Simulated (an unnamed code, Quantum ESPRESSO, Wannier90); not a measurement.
# straight Re chain, spacing 2.25 Å: Wannier functions and conductance, part 3 of 6

Wanted: localised orbitals and the quantum conductance of this wire: straight Re chain, spacing 2.25 Å.

Quantum ESPRESSO 7.5 and Wannier90 3.1.0; plane-wave DFT, PBEsol, GBRV ultrasoft pseudopotentials; cross-check by the unnamed code with PAW datasets.

So far. Step 2 (Ground state): The run needed 12 iterations to bring the estimated error under 1e-07 Ry. Step 6 (Wannier functions and transport, with dis_win_max − E_F …): The outer window must hold at least num_wann states at every k: widen it, with enough bands computed to fill it.

## (7) Neighbour list from wannier90 -pp

Level of this step: maximally localised Wannier functions and ballistic conductance; plane-wave DFT, PBEsol, GBRV ultrasoft pseudopotentials (Wannier90).

The cure tried: a wider outer window, at both ends where needed.

The .win file sets projections and windows: states in the frozen window are kept exactly, the outer window gives room to disentangle.

Contents of wan.win:

```
num_wann = 9
num_bands = 36
num_iter = 200
num_print_cycles = 20
conv_tol = 1e-8
conv_window = 5
guiding_centres = true
dis_num_iter = 1500
dis_conv_tol = 1e-8
dis_win_min = -13.0516
dis_win_max = 17.9484
dis_froz_max = -0.5516
search_shells = 120
fermi_energy = -2.0516

transport = true
transport_mode = bulk
one_dim_axis = z
dist_cutoff = 17.9
dist_cutoff_mode = one_dim
tran_win_min = -4.0
tran_win_max = 2.0
tran_energy_step = 0.02

bands_plot = true
bands_num_points = 96
begin kpoint_path
G 0.0 0.0 0.0 Z 0.0 0.0 0.5
end kpoint_path

begin projections
Re:s;p;d
end projections

begin unit_cell_cart
ang
  8.0000000000 0.0000000000 0.0000000000
  0.0000000000 8.0000000000 0.0000000000
  0.0000000000 0.0000000000 2.2500000000
end unit_cell_cart

begin atoms_frac
  Re 0.0000000000 0.0000000000 0.0000000000
end atoms_frac

mp_grid = 1 1 16
begin kpoints
  0.0 0.0 0.0000000000
  0.0 0.0 0.0625000000
  0.0 0.0 0.1250000000
  0.0 0.0 0.1875000000
  0.0 0.0 0.2500000000
  0.0 0.0 0.3125000000
  0.0 0.0 0.3750000000
  0.0 0.0 0.4375000000
  0.0 0.0 0.5000000000
  0.0 0.0 0.5625000000
  0.0 0.0 0.6250000000
  0.0 0.0 0.6875000000
  0.0 0.0 0.7500000000
  0.0 0.0 0.8125000000
  0.0 0.0 0.8750000000
  0.0 0.0 0.9375000000
end kpoints
```

Launch:

```console
> OMP_NUM_THREADS=1 wannier90.x -pp wan > wan.pp.log
```

Output:

```text
[banner, memory and clock lines left out]
+---------------------------------------------------+
             |                                                   |
             |                   WANNIER90                       |
             |                                                   |
             +---------------------------------------------------+
             |                                                   |
             |        Welcome to the Maximally-Localized         |
             |        Generalized Wannier Functions code         |
             |                             |
             |                                                   |
             |                                                   |
             |  Wannier90 Developer Group:                       |
             |    Giovanni Pizzi    (EPFL)                       |
             |    Valerio Vitale    (Cambridge)                  |
             |    David Vanderbilt  (Rutgers University)         |
             |    Nicola Marzari    (EPFL)                       |
             |    Ivo Souza         (Universidad del Pais Vasco) |
             |    Arash A. Mostofi  (Imperial College London)    |
             |    Jonathan R. Yates (University of Oxford)       |
             |                                                   |
             |  For the full list of Wannier90 3.x authors,      |
             |  please check the code documentation and the      |
             |  README on the GitHub page of the code            |
             |                                                   |
             |                                                   |
             |                                                   |
             |  [ref] "Wannier90 as a community code:            |
             |        new features and applications",            |
             |        165902 (2020).                             |
             |            |
             |                                                   |
             |  in any publications arising from the use of      |
             |                                                   |
             |  [ref] "Maximally Localized Generalised Wannier   |
             |         Functions for Composite Energy Bands"     |
             |         N. Marzari and D. Vanderbilt              |
             |         Phys. Rev. B 56 12847 (1997)              |
             |                                                   |
             |  [ref] "Maximally Localized Wannier Functions     |
             |         for Entangled Energy Bands"               |
             |         I. Souza, N. Marzari and D. Vanderbilt    |
             |         Phys. Rev. B 65 035109 (2001)             |
             |                                                   |
             |                                                   |
             | Copyright (c) 1996-2020                           |
             |        The Wannier90 Developer Group and          |
             |        individual contributors                    |
             |                                                   |
             |      Release: 3.1.0        5th March    2020      |
             |                                                   |
             | This program is free software; you can            |
             | redistribute it and/or modify it under the terms  |
             | of the GNU General Public License as published by |
             | the Free Software Foundation; either version 2 of |
             | the License, or (at your option) any later version|
             |                                                   |
             | This program is distributed in the hope that it   |
             | will be useful, but WITHOUT ANY WARRANTY; without |
             | even the implied warranty of MERCHANTABILITY or   |
             | FITNESS FOR A PARTICULAR PURPOSE. See the GNU     |
             | General Public License for more details.          |
             |                                                   |
             | You should have received a copy of the GNU General|
             | Public License along with this program; if not,   |
             | write to the Free Software Foundation, Inc.,      |
             | 675 Mass Ave, Cambridge, MA 02139, USA.           |
             |                                                   |
             +---------------------------------------------------+
             +---------------------------------------------------+

 ******************************************************************************
 * -> Using CODATA 2006 constant values                                       *
 *    (                      *
 * -> Using Bohr value from CODATA                                            *
 ******************************************************************************

 Running in serial (with parallel executable)

                                    ------
                                    SYSTEM
                                    ------

                              Lattice Vectors (Ang)
                    a_1     8.000000   0.000000   0.000000
                    a_2     0.000000   8.000000   0.000000
                    a_3     0.000000   0.000000   2.250000

                   Unit Cell Volume:     144.00000  (Ang^3)

                        Reciprocal-Space Vectors (Ang^-1)
                    b_1     0.785398   0.000000   0.000000
                    b_2     0.000000   0.785398   0.000000
                    b_3     0.000000   0.000000   2.792527

 *----------------------------------------------------------------------------*
 |   Site       Fractional Coordinate          Cartesian Coordinate (Ang)     |
 +----------------------------------------------------------------------------+
 | Re   1   0.00000   0.00000   0.00000   |    0.00000   0.00000   0.00000    |
 *----------------------------------------------------------------------------*
                                ------------
                                K-POINT GRID
                                ------------

             Grid size =  1 x  1 x 16      Total points =   16

 *---------------------------------- MAIN ------------------------------------*
 |  Number of Wannier Functions               :                 9             |
 |  Number of Objective Wannier Functions     :                 9             |
 |  Number of input Bloch states              :                36             |
 |  Output verbosity (1=low, 5=high)          :                 1             |
[...]
|  Write on-site energies <0n|H|0n> to file  :                 F             |
 |  Use guiding centre to control phases      :                 T             |
 |  Use phases for initial projections        :                 F             |
 |  Iterations before starting guiding centres:                 0             |
 |  Iterations between using guiding centres  :                 1             |
 *----------------------------------------------------------------------------*
 *------------------------------- DISENTANGLE --------------------------------*
 |  Using band disentanglement                :                 T             |
 |  Total number of iterations                :              1500             |
 |  Mixing ratio                              :             0.500             |
 |  Convergence tolerence                     :         1.000E-08             |
 |  Convergence window                        :                 3             |
 *----------------------------------------------------------------------------*
 *-------------------------------- PLOTTING ----------------------------------*
 |  Plotting interpolated bandstructure       :                 T             |
 |   Number of K-path sections                :                 1             |
 |   Divisions along first K-path section     :                96             |
 |   Output format                            :           gnuplot             |
 |   Output mode                              :               s-k             |
 *----------------------------------------------------------------------------*
 |   K-space path sections:                                                   |
 |    From: G       0.000  0.000  0.000     To: Z       0.000  0.000  0.500   |
 *----------------------------------------------------------------------------*
 *------------------------------- TRANSPORT ----------------------------------*
 |  Transport mode                            :              bulk             |
 |   Hamiltonian from external files          :                 F             |
 |   System extended in                       :                 z             |
 |   Centre of the unit cell to which WF are translated (fract. coords):      |
 |                                       0.000000,    0.000000,    0.000000   |
 |  Fermi energy (eV)                         :            -2.052             |
 *----------------------------------------------------------------------------*

 *---------------------------------- K-MESH ----------------------------------*
 +----------------------------------------------------------------------------+
 |                    Distance to Nearest-Neighbour Shells                    |
 |                    ------------------------------------                    |
 |          Shell             Distance (Ang^-1)          Multiplicity         |
 |          -----             -----------------          ------------         |
 |             1                   0.174533                      2            |
 |             2                   0.349066                      2            |
 |             3                   0.523599                      2            |
 |             4                   0.698132                      2            |
 |             5                   0.785398                      4            |
 |             6                   0.804557                      8            |
 |             7                   0.859475                      8            |
 |             8                   0.872665                      2            |
 |             9                   0.943931                      8            |
 |            10                   1.047198                      2            |
 |            11                   1.050827                      8            |
 |            12                   1.110721                      4            |
 |            13                   1.124350                      8            |
 |            14                   1.164280                      8            |
 |            15                   1.174050                      8            |
 |            16                   1.221730                      2            |
[...]
|           113                   3.009112                     16            |
 |           114                   3.019218                     16            |
 |           115                   3.035569                     16            |
 |           116                   3.039329                      8            |
 |           117                   3.053079                     16            |
 |           118                   3.069250                      8            |
 |           119                   3.084101                     16            |
 |           120                   3.139168                     16            |
 +----------------------------------------------------------------------------+
 | The b-vectors are chosen automatically                                     |
 | The following shells are used:   1,  5                                     |
 +----------------------------------------------------------------------------+
 |                        Shell   # Nearest-Neighbours                        |
 |                        -----   --------------------                        |
 |                          1               2                                 |
 |                          5               4                                 |
 +----------------------------------------------------------------------------+
 | Completeness relation is fully satisfied [Eq. (B1), PRB 56, 12847 (1997)]  |
 +----------------------------------------------------------------------------+
 |                  b_k Vectors (Ang^-1) and Weights (Ang^2)                  |
 |                  ----------------------------------------                  |
 |            No.         b_k(x)      b_k(y)      b_k(z)        w_b           |
 |            ---        --------------------------------     --------        |
 |             1         0.000000    0.000000    0.174533    16.414032        |
 |             2         0.000000    0.000000   -0.174533    16.414032        |
 |             3         0.785398    0.000000    0.000000     0.810569        |
 |             4         0.000000    0.785398    0.000000     0.810569        |
 |             5         0.000000   -0.785398    0.000000     0.810569        |
 |             6        -0.785398    0.000000    0.000000     0.810569        |
 +----------------------------------------------------------------------------+
 |                           b_k Directions (Ang^-1)                          |
 |                           -----------------------                          |
 |            No.           x           y           z                         |
 |            ---        --------------------------------                     |
 |             1         0.000000    0.000000    0.174533                     |
 |             2         0.785398    0.000000    0.000000                     |
 |             3         0.000000    0.785398    0.000000                     |
 +----------------------------------------------------------------------------+

 *============================================================================*

 Starting a new Wannier90 calculation ...

 Exiting... wan.nnkp written.
```

## (8) Overlaps and projections

pw2wannier90.x computes the overlaps between neighbouring k-points and the projections.

Contents of wan.p2w.in:

```
&inputpp
  prefix = 'nscf'
  outdir = './out'
  seedname = 'wan'
  write_mmn = .true.
  write_amn = .true.
  write_unk = .false.
/
```

Launch:

```console
> OMP_NUM_THREADS=1 mpirun -n 4 pw2wannier90.x -in wan.p2w.in > wan.p2w.out
```

Output:

```text
[banner, memory and clock lines left out]
Program PW2WANNIER v.7.5 starts
[citation notice left out]

[...]
Reading nscf_save data

     ./out/nscf.save/

[...]
negative rho (up, down):  1.317E-01 0.000E+00
     Reading collected, re-writing distributed wavefunctions

      Spin CASE ( default = unpolarized )

  Wannier mode is: standalone

  -----------------
  *** Reading nnkp
  -----------------

  Checking info from wannier.nnkp file

  - Real lattice is ok
  - Reciprocal lattice is ok
  - K-points are ok
  - Number of wannier functions is ok (  9)
  - All guiding functions are given

  Projections:
    0.000000    0.000000    0.000000  0  1  1    1.000000
    0.000000    0.000000    0.000000  1  1  1    1.000000
    0.000000    0.000000    0.000000  1  2  1    1.000000
    0.000000    0.000000    0.000000  1  3  1    1.000000
    0.000000    0.000000    0.000000  2  1  1    1.000000
    0.000000    0.000000    0.000000  2  2  1    1.000000
    0.000000    0.000000    0.000000  2  3  1    1.000000
    0.000000    0.000000    0.000000  2  4  1    1.000000
    0.000000    0.000000    0.000000  2  5  1    1.000000

  Reading data about k-point neighbours

  All neighbours are found

  Opening pp-files

  *** Compute  A projections

  Number of local k points =       16
       1       2       3       4       5       6       7       8       9      10
      11      12      13      14      15      16
  AMN calculated

  ---------------
  *** Compute  M
  ---------------

  Number of local k points =       16
       1       2       3       4       5       6       7       8       9      10
      11      12      13      14      15      16
  MMN calculated

  *** Orbital terms are not computed

  *** SHC terms are not computed

  ----------------
  *** Write bands
  ----------------

  *** Plot info is not printed

  *** Parity info is not printed

  ------------
  *** Stop pp
  ------------

     Internal routines:
```

Hardware: 4 MPI ranks.

[end of part 3 of 6]

[Logs are printed without paths, hosts, clocks, repeated set-up lines and the standing remarks that a program may print on its own settings, such as how far it seeks lower states.]

[Hosts, paths, dates, database ids (printed as entryN), source tags and the programs' standing remarks are cut or masked in the printed files.]

[Maps of the electrostatic potential energy from the unnamed code leave out the sawtooth potential of an applied field or a dipole correction, so their vacuum need not be flat; planar profiles and work functions include it.]
